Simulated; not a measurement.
# 1T-CoClBr monolayer in a perpendicular field, part 3 of 3

What dipole does a perpendicular field induce in the 1T-CoClBr monolayer? A positive field points along +c.

Plane-wave DFT, PBE-D3(BJ), built-in PAW (set soft_1); PAW set soft_1.

So far, work function, upper face (eV): step 3 (atoms held, field 0) 5.81.

### Step 5. Atoms held, field -0.1 V/Å

Input file input.yaml:

```yaml
crystal:
  lattice:
    - [3.4882619143, 0.0, 0.0]
    - [-1.7441309571, 3.0209234328, 0.0]
    - [0.0, 0.0, 20.6288646637]
  atoms:
    - { symbol: Br, position: [0.6666666667, 0.3333333333, 0.4362818869], spin: 0.01 }
    - { symbol: Co, position: [0.0, 0.0, 0.5044763624], spin: 0.92 }
    - { symbol: Cl, position: [0.3333333333, 0.6666666667, 0.5637181131], spin: 0.03 }
magnetization:
  spin_polarized: true
kpoints:
  mp_grid: { grid: [18, 18, 1] }
  band_path:
    path: [[0, 0, 0], [0.5, 0, 0], [0.33333333, 0.33333333, 0], [0, 0, 0]]
    npoints: 16
hamiltonian:
  xc: pbe
  dispersion: d3bj
  pseudopotentials: { kind: paw, paw: { folder: soft_1 } }
scf:
  occupations: { method: fermi_dirac, width: 0.02585 }
  convergence: { dr2_threshold: 1.0e-10 }
efield:
  axis: 3
  dipole_correction: true
  ramp_position: 0.938
  ramp_width: 0.1154
  amplitude: -0.1
output:
  write_potential: true
  write_density: true
  volumetric_format: npy
```

The run is started by

```console
$ dft run input.yaml --threads 2 --pin off --max-ram 3072MiB --backend cpu --events-out ev --progress --plain --runs-dir out
```

Numbers of over 12 decimals in the logs are rounded to 6 here.

What it wrote:

```text
[...]
Crystal: 3 atoms, lattice volume = 217.382 Å³
Basis set: ecut = 420 eV, 4251 PW (Γ)
Bands: 20, of which v1, the nominal top of the filled ones, is band 16 counted from 1 (15 counted from 0)
Symmetry: 6 space group operations
k-points: 37 of 324 (time reversal used)
[...]
Starting moments: Σ|m| = 0.96 μB on 3 of 3 sites
[...]
k-point 0 ↑: bands = [... 12 lower, -4.4325, -3.9759, -3.9759, -2.0675, -2.0675, 2.1045, 3.0716, 3.2363]
  k-point 1 ↑: bands = [... 12 lower, -4.5012, -3.9431, -3.9026, -2.1980, -2.0967, 2.2234, 3.1301, 3.3762]
  k-point 2 ↑: bands = [... 12 lower, -4.4564, -3.9032, -3.7811, -2.5173, -2.1718, 2.5352, 3.2698, 3.6586]
  k-point 36 ↓: bands = [... 12 lower, -2.3572, -2.2494, -2.1058, -0.7341, -0.4885, 4.2495, 5.7973, 6.0285]
[key lines of the parts left out:]
SCF converged after 15 iterations
Magnetization: 2.9618 μB (16.9809 up, 14.0191 down)
Free energy (F): -8990.516343 eV
Fermi energy:    -2.103968 eV
Dipole field:    D = -0.034706 V/Å  (p = -0.041693 e·Å, saw-weighted, corrected)
```

Elapsed: 42 s, on 2 threads of Arm Neoverse V1, shared host; peak memory 0.66 GiB.

The dipole is -0.0417 e·Å, -0.0250 e·Å from its value without field.

### Step 6. Response, atoms held

This step: plane-wave DFT, PBE-D3(BJ), built-in PAW (set soft_1); response to a field along the normal, atoms held; PAW set soft_1.

The dipoles give the slope, and the difference of two potentials shows where the field is screened.

This step gave:

- equivalent conductor thickness p/(ε₀AE): 4.299 Å
- distance between the outer atoms: 2.629 Å

The dipole of the cell by applied field:

```
applied field (V/Å)  dipole of the cell (e·Å)
            -0.1000                   -0.0417
             0.0000                   -0.0167
             0.1000                   0.00837
```

The total moment stays at 2.96 μB for applied field from -0.1 to 0.1 V/Å.

Local field over the applied field, running mean. From the potentials at -0.1 and 0.1 V/Å; running mean over 2.5 Å. The local field over applied field by z:

z (Å), local field over applied field and a bar from the least value:
```
      4.5      0.999 ##############################
      5.0      0.997 ##############################
      5.5      0.991 ##############################
      6.0      0.973 #############################
      6.5      0.924 ###########################
      7.0      0.822 ########################
      7.5      0.668 ###################
      8.0      0.492 #############
      8.5      0.319 #######
      9.0      0.189 ###
      9.5      0.124 #
     10.0      0.103 
     10.5      0.111 
     11.0      0.153 ##
     11.5      0.234 ####
     12.0      0.358 #########
     12.5      0.519 ##############
     13.0      0.688 ####################
     13.5      0.837 #########################
     14.0      0.933 ############################
     14.5      0.977 #############################
     15.0      0.993 ##############################
     15.5      0.998 ##############################
     16.0      0.999 ##############################
     16.5      1.000 ##############################
```

Electrons, planar mean, per unit field. The induced electron density by z:

```
z (Å)  induced electron density (e/Å³ per V/Å)
 4.01                                   9.2e-7
 4.44                                   2.8e-6
 4.87                                   8.1e-6
 5.30                                   2.3e-5
 5.73                                   6.5e-5
 6.16                                   1.7e-4
 6.59                                   4.4e-4
 7.02                                  0.00103
 7.45                                  0.00218
 7.88                                  0.00350
 8.31                                  0.00294
 8.74                                  0.00130
 9.17                                   8.9e-4
 9.60                                  -6.1e-4
10.03                                 -0.00101
10.60                                   5.1e-4
11.03                                   4.9e-4
11.46                                  -7.4e-4
11.89                                 -0.00157
12.32                                 -0.00340
12.75                                 -0.00313
13.18                                 -0.00166
13.61                                  -7.1e-4
14.04                                  -2.8e-4
14.47                                  -1.0e-4
14.90                                  -3.6e-5
15.33                                  -1.2e-5
15.76                                  -4.0e-6
16.19                                  -1.3e-6
16.62                                  -4.4e-7
```

By hand: between -0.1 and 0.1 V/Å the dipole changes by 0.05007 e·Å, a slope of 0.2503 e·Å²/V. A perfect conductor of thickness t has p = ε₀AEt, so t = 180.95 × 0.2503 / 10.538 = 4.30 Å (e/ε₀ = 180.95 V·Å, A in Å²).

The induced dipole is that of a conductor 4.30 Å thick.

### Step 7. Summary of results

| Property | Result |
| --- | --- |
| gap without field | none |
| work function, upper face | 5.81 eV |
| step between the vacuum levels | 0.286 eV |
| equivalent conductor thickness, atoms held | 4.30 Å |

In words: The induced dipole equals that of a perfect conductor 4.30 Å thick, while the outer atoms lie 2.63 Å apart. The two faces differ: the vacuum level above lies 0.29 eV higher than the one below. There is no gap over 0.03 eV, with or without the field. For an open d or f shell that can be the fault of a semilocal functional without a Hubbard term. The magnetic order is the one reached from the typed start; other orders were not compared. Spin-orbit coupling is left out.

[Logs are printed without paths, hosts, clocks, repeated set-up lines and the standing remarks that a program may print on its own settings, such as how far it seeks lower states.]

[Hosts, paths, dates, database ids (printed as entryN), source tags and the programs' standing remarks are cut or masked in the printed files.]

[Maps of the electrostatic potential energy from the program leave out the sawtooth potential of an applied field or a dipole correction, so their vacuum need not be flat; planar profiles and work functions include it.]
